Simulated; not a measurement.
# Scatterers in a linear Co chain, part 2 of 2

Which defect blocks the current most, and in which spin?

DFT PBE, plane waves, PAW; relaxation of a chain's period (the session's first sound run).

So far, absolute moment (μB): step 2 (relaxing the period) 2.27; step 3 (channels of the lead, other starting moments, k-mesh 1×1×36) 2.29. Also conductance of the junction (G₀): step 5 (transmission, 14 atoms) 0.369.

In doubt: warnings of the run leave room for a lower electronic state (step 7), so energies may not be the lowest and differences between runs may mislead.

### 7. Relaxing the junction, 14 atoms

This step: DFT PBE, plane waves, PAW; relaxation of a junction in a chain, ends held.

System of this step: linear Co chain, one Co replaced by Re. The cell holds 14 atoms: 13 Co and 1 Re. Its edges and angles: a = 7.500 Å, b = 7.500 Å, c = 31.585 Å, α = 90.0°, β = 90.0°, γ = 90.0°. Regions: held atoms, 7 atoms (7 Co); free atoms, 7 atoms (6 Co and 1 Re). Vacuum lies along a and b. The structure's axis is c.

7 atoms at the defect are free to relax, while 7 stay where the perfect chain has them, so that the ends still repeat as a lead.

Contents of input.yaml:

```yaml
crystal:
  lattice:
    - [7.5, 0.0, 0.0]
    - [0.0, 7.5, 0.0]
    - [0.0, 0.0, 31.584868344]
  atoms:
    - { symbol: Co, position: [0.5, 0.5, 0.0], spin: 2.06 }
    - { symbol: Co, position: [0.5, 0.5, 0.070410905], spin: 2.06 }
    - { symbol: Co, position: [0.5, 0.5, 0.14082181], spin: 2.06 }
    - { symbol: Co, position: [0.5, 0.5, 0.211232715], spin: 2.06 }
    - { symbol: Co, position: [0.5, 0.5, 0.28164362], spin: 2.06 }
    - { symbol: Co, position: [0.5, 0.5, 0.352054525], spin: 2.06 }
    - { symbol: Co, position: [0.5, 0.5, 0.422465431], spin: 2.06 }
    - { symbol: Re, position: [0.5, 0.5, 0.5], spin: 2.0 }
    - { symbol: Co, position: [0.5, 0.5, 0.577534569], spin: 2.06 }
    - { symbol: Co, position: [0.5, 0.5, 0.647945475], spin: 2.06 }
    - { symbol: Co, position: [0.5, 0.5, 0.71835638], spin: 2.06 }
    - { symbol: Co, position: [0.5, 0.5, 0.788767285], spin: 2.06 }
    - { symbol: Co, position: [0.5, 0.5, 0.85917819], spin: 2.06 }
    - { symbol: Co, position: [0.5, 0.5, 0.929589095], spin: 2.06 }
magnetization:
  spin_polarized: true
kpoints:
  mp_grid: { grid: [1, 1, 2] }
scf:
  occupations: { method: fermi_dirac, width: 0.05 }
hamiltonian:
  xc: pbe
relax:
  constraints: [{ sites: [0, 1, 2, 3, 11, 12, 13] }]
  f_tol: 0.03
  max_steps: 40
```

On the command line:

```sh
> dft run input.yaml --threads 4 --pin off --max-ram 8192MiB --backend cpu --events-out ev --progress --plain --runs-dir out
```

The job ended after 2.7 min (4 threads of Arm Neoverse V1, shared host; peak memory 4.6 GiB; 10 min of CPU time).

Relaxation path:

```csv
step,energy less that of the first step (eV),largest force component (eV/Å)
1,0.0000,0.4604
2,-0.0716,0.3904
3,-0.1336,0.1199
4,-0.1384,0.0830
5,-0.1405,0.0129
```

Forces are held to the 16 operations that the run works with; a distortion that breaks them can't arise in this run.

The atoms that moved most (Å):

```csv
atom,dx,dy,dz,length
Co7,0.000,0.000,0.175,0.175
Co9,0.000,0.000,-0.175,0.175
Co6,0.000,0.000,0.125,0.125
Co10,0.000,0.000,-0.125,0.125
Co5,0.000,0.000,0.097,0.097
Co11,0.000,0.000,-0.097,0.097
```

This step gave:

| Quantity | Value |
| --- | --- |
| energy at zero smearing | -77462.1917 eV |
| total moment | -23.06 μB |
| absolute moment | 31.09 μB |

Site moment by atom:

```csv
atom,site moment (μB)
Co1,-2.06
Co2,-2.06
Co3,-2.07
Co4,-2.07
Co5,-2.07
Co6,-2.03
Co7,-1.19
Re8,2.11
Co9,-1.19
Co10,-2.03
Co11,-2.07
Co12,-2.07
Co13,-2.07
Co14,-2.06
```

The largest force component on a free atom ends at 0.013 eV/Å, under the limit of 0.03. Re ends nearest to Co at 2.27 Å and Co at 2.27 Å; its sphere holds +2.11 μB.

### 8. The open system, 14 atoms

This step: DFT PBE, plane waves, PAW; transmission of a junction in a chain.

The transmission is computed for this geometry in the same way.

Contents of input.yaml:

```yaml
crystal:
  lattice:
    - [7.5, 0.0, 0.0]
    - [0.0, 7.5, 0.0]
    - [0.0, 0.0, 31.584868344]
  atoms:
    - { symbol: Co, position: [0.5, 0.5, 0.0], spin: 2.06 }
    - { symbol: Co, position: [0.5, 0.5, 0.070410905], spin: 2.06 }
    - { symbol: Co, position: [0.5, 0.5, 0.14082181], spin: 2.06 }
    - { symbol: Co, position: [0.5, 0.5, 0.211232715], spin: 2.06 }
    - { symbol: Co, position: [0.5, 0.5, 0.284724891], spin: -2.07 }
    - { symbol: Co, position: [0.5, 0.5, 0.35601814], spin: -2.03 }
    - { symbol: Co, position: [0.5, 0.5, 0.428021247], spin: -1.19 }
    - { symbol: Re, position: [0.5, 0.5, 0.5], spin: 2.11 }
    - { symbol: Co, position: [0.5, 0.5, 0.571978753], spin: -1.19 }
    - { symbol: Co, position: [0.5, 0.5, 0.64398186], spin: -2.03 }
    - { symbol: Co, position: [0.5, 0.5, 0.715275109], spin: -2.07 }
    - { symbol: Co, position: [0.5, 0.5, 0.788767285], spin: 2.06 }
    - { symbol: Co, position: [0.5, 0.5, 0.85917819], spin: 2.06 }
    - { symbol: Co, position: [0.5, 0.5, 0.929589095], spin: 2.06 }
magnetization:
  spin_polarized: true
kpoints:
  mp_grid: { grid: [1, 1, 4] }
scf:
  occupations: { method: fermi_dirac, width: 0.05 }
hamiltonian:
  xc: pbe
output:
  transmission:
    e_range: [-2, 2]
    de: 0.035
    kmesh: [1, 1]
    reduced_basis: true
    leads: [[13, 0]]
  dos: { projected: true, e_range: [-4, 3] }
  write_potential: true
  write_density: true
  volumetric_format: npy
```

It took 74 min on 4 threads; peak memory 6 GiB.

The run was cut off at its time limit.

### 9. Relaxing the junction, 16 atoms

This step: DFT PBE, plane waves, PAW; relaxation of a junction in a chain, ends held.

System of this step: linear Co chain, HH set into the chain. The cell holds 16 atoms: 14 Co and 2 H. Its edges and angles: a = 7.500 Å, b = 7.500 Å, c = 32.624 Å, α = 90.0°, β = 90.0°, γ = 90.0°. Regions: held atoms, 7 atoms (7 Co); free atoms, 9 atoms (7 Co and 2 H). Vacuum lies along a and b. The structure's axis is c.

9 atoms at the defect are free to relax, while 7 stay where the perfect chain has them, so that the ends still repeat as a lead.

Contents of input.yaml:

```yaml
crystal:
  lattice:
    - [7.5, 0.0, 0.0]
    - [0.0, 7.5, 0.0]
    - [0.0, 0.0, 32.624268344]
  atoms:
    - { symbol: Co, position: [0.5, 0.5, 0.0], spin: 2.06 }
    - { symbol: Co, position: [0.5, 0.5, 0.068167633], spin: 2.06 }
    - { symbol: Co, position: [0.5, 0.5, 0.136335267], spin: 2.06 }
    - { symbol: Co, position: [0.5, 0.5, 0.2045029], spin: 2.06 }
    - { symbol: Co, position: [0.5, 0.5, 0.272670534], spin: 2.06 }
    - { symbol: Co, position: [0.5, 0.5, 0.340838167], spin: 2.06 }
    - { symbol: Co, position: [0.5, 0.5, 0.409005801], spin: 2.06 }
    - { symbol: Co, position: [0.5, 0.5, 0.477173434], spin: 2.06 }
    - { symbol: Co, position: [0.5, 0.5, 0.590994199], spin: 2.06 }
    - { symbol: Co, position: [0.5, 0.5, 0.659161833], spin: 2.06 }
    - { symbol: Co, position: [0.5, 0.5, 0.727329466], spin: 2.06 }
    - { symbol: Co, position: [0.5, 0.5, 0.7954971], spin: 2.06 }
    - { symbol: Co, position: [0.5, 0.5, 0.863664733], spin: 2.06 }
    - { symbol: Co, position: [0.5, 0.5, 0.931832367], spin: 2.06 }
    - { symbol: H, position: [0.5, 0.5, 0.522890935] }
    - { symbol: H, position: [0.5, 0.5, 0.548945159] }
magnetization:
  spin_polarized: true
kpoints:
  mp_grid: { grid: [1, 1, 2] }
scf:
  occupations: { method: fermi_dirac, width: 0.05 }
hamiltonian:
  xc: pbe
relax:
  constraints: [{ sites: [0, 1, 2, 3, 11, 12, 13] }]
  f_tol: 0.03
  max_steps: 40
```

Elapsed: 3.3 min, on 4 threads; peak memory 4.4 GiB.

The steps of the relaxation:

```csv
step,energy less that of the first step (eV),largest force component (eV/Å)
1,0.0000,4.2314
2,-0.4909,2.5757
3,-0.8450,0.3182
4,-0.8522,0.0802
5,-0.8527,0.0317
6,-0.8527,0.0018
```

The run keeps the 8 symmetry operations that it works with, so distortions that break them were not tested.

The atoms that moved most (Å):

```csv
atom,dx,dy,dz,length
Co8,0.000,0.000,-0.342,0.342
Co9,0.000,0.000,0.259,0.259
Co7,0.000,0.000,-0.192,0.192
Co6,0.000,0.000,-0.141,0.141
H15,0.000,0.000,-0.112,0.112
Co10,0.000,0.000,0.109,0.109
Co5,0.000,0.000,-0.099,0.099
H16,0.000,0.000,-0.092,0.092
```

Final coordinates:

```cif
data_structure
_symmetry_space_group_name_H-M 'P 1'
_symmetry_Int_Tables_number 1
_cell_length_a 7.5000
_cell_length_b 7.5000
_cell_length_c 32.6243
_cell_angle_alpha 90.000
_cell_angle_beta 90.000
_cell_angle_gamma 90.000
_cell_volume 1835.12
loop_
_atom_site_label
_atom_site_type_symbol
_atom_site_fract_x
_atom_site_fract_y
_atom_site_fract_z
_atom_site_occupancy
Co1 Co 0.50000 0.50000 0.00000 1
Co2 Co 0.50000 0.50000 0.06817 1
Co3 Co 0.50000 0.50000 0.13634 1
Co4 Co 0.50000 0.50000 0.20450 1
Co5 Co 0.50000 0.50000 0.26963 1
Co6 Co 0.50000 0.50000 0.33651 1
Co7 Co 0.50000 0.50000 0.40312 1
Co8 Co 0.50000 0.50000 0.46670 1
Co9 Co 0.50000 0.50000 0.59894 1
Co10 Co 0.50000 0.50000 0.66250 1
Co11 Co 0.50000 0.50000 0.72946 1
Co12 Co 0.50000 0.50000 0.79550 1
Co13 Co 0.50000 0.50000 0.86366 1
Co14 Co 0.50000 0.50000 0.93183 1
H15 H 0.50000 0.50000 0.51945 1
H16 H 0.50000 0.50000 0.54612 1
```

Numbers from this step:

* energy at zero smearing: -71753.9697 eV
* total moment: 31.02 μB
* absolute moment: 31.65 μB

Site moment by atom:

```csv
atom,site moment (μB)
Co1,2.07
Co2,2.08
Co3,2.05
Co4,2.05
Co5,2.02
Co6,2.00
Co7,2.06
Co8,1.77
Co9,1.77
Co10,2.05
Co11,2.00
Co12,2.04
Co13,2.08
Co14,2.05
H15,0.00
H16,0.00
```

The largest force component on a free atom ends at 0.002 eV/Å, under the limit of 0.03. The first H ends nearest to Co at 1.72 Å.

### 10. Transmission between the leads, 16 atoms

This step: DFT PBE, plane waves, PAW; transmission of a junction in a chain.

Contents of input.yaml:

```yaml
crystal:
  lattice:
    - [7.5, 0.0, 0.0]
    - [0.0, 7.5, 0.0]
    - [0.0, 0.0, 32.624268344]
  atoms:
    - { symbol: Co, position: [0.5, 0.5, 0.0], spin: 2.06 }
    - { symbol: Co, position: [0.5, 0.5, 0.068167633], spin: 2.06 }
    - { symbol: Co, position: [0.5, 0.5, 0.136335267], spin: 2.06 }
    - { symbol: Co, position: [0.5, 0.5, 0.2045029], spin: 2.06 }
    - { symbol: Co, position: [0.5, 0.5, 0.2696269157], spin: 2.02 }
    - { symbol: Co, position: [0.5, 0.5, 0.336508118], spin: 2.0 }
    - { symbol: Co, position: [0.5, 0.5, 0.4031224203], spin: 2.06 }
    - { symbol: Co, position: [0.5, 0.5, 0.4666999055], spin: 1.77 }
    - { symbol: Co, position: [0.5, 0.5, 0.5989424585], spin: 1.77 }
    - { symbol: Co, position: [0.5, 0.5, 0.6624976509], spin: 2.05 }
    - { symbol: Co, position: [0.5, 0.5, 0.7294586642], spin: 2.0 }
    - { symbol: Co, position: [0.5, 0.5, 0.7954971], spin: 2.06 }
    - { symbol: Co, position: [0.5, 0.5, 0.863664733], spin: 2.06 }
    - { symbol: Co, position: [0.5, 0.5, 0.931832367], spin: 2.06 }
    - { symbol: H, position: [0.5, 0.5, 0.5194538063] }
    - { symbol: H, position: [0.5, 0.5, 0.5461211714] }
magnetization:
  spin_polarized: true
kpoints:
  mp_grid: { grid: [1, 1, 4] }
scf:
  occupations: { method: fermi_dirac, width: 0.05 }
hamiltonian:
  xc: pbe
output:
  transmission:
    e_range: [-2, 2]
    de: 0.035
    kmesh: [1, 1]
    reduced_basis: true
    leads: [[13, 0]]
  dos: { projected: true, e_range: [-4, 3] }
  write_potential: true
  write_density: true
  volumetric_format: npy
```

Wall time 15 min (4 threads); peak memory 5.6 GiB.

The run was cut off at its time limit.

### 11. Results

| Property | Result |
| --- | --- |
| conductance of the perfect wire | 2.50 G₀ |
| conductance, two Co replaced by Li, 3 periods apart | 0.369 G₀ |
| thermopower, two Co replaced by Li, 3 periods apart | -35.8 μV/K |
| spin polarisation of T at the Fermi level, two Co replaced by Li, 3 periods apart | -94.2 % |

**Reading.** Summed over the computed window, 6 % of the lead's open channels pass the defect; the conductance at 300 K is 0.369 G₀. With two Co replaced by Li, 3 periods apart, 15 % of the conductance of that run's own lead (2.50 G₀) is left, so it blocks most of the current. The transmission with one Co replaced by Re was not obtained (timeout). The transmission with HH set into the chain was not obtained (timeout). Transport is coherent and elastic here: the atoms are frozen, so scattering by vibrations plays no part. The free region is short: held atoms still bear up to 1.4 eV/Å after a relaxation, and in that cell it isn't centred on the defect. Spin-orbit coupling is left out, which matters for the bands of heavy atoms. No search over magnetic orders was made; another may lie lower. In 1 run the program finds the step of the lead's Hamiltonian too large, so longer leads may change the transmission. One term of the program's error estimate for a conductance, of a junction or of the perfect wire, reaches 35 % in this session. The program warns that another magnetic order came up in at least one run, so relaxation and transmission may not share one magnetic state, and it may not be the lowest. For the perfect chain only parallel moments were started; its antiparallel and spiral orders were not tested. The lead's cell of one atom keeps the chain straight and evenly spaced; a zigzag or dimerised form may lie lower.

[Logs are printed without paths, hosts, clocks, repeated set-up lines and the standing remarks that a program may print on its own settings, such as how far it seeks lower states.]

[Hosts, paths, dates, database ids (printed as entryN), source tags and the programs' standing remarks are cut or masked in the printed files.]
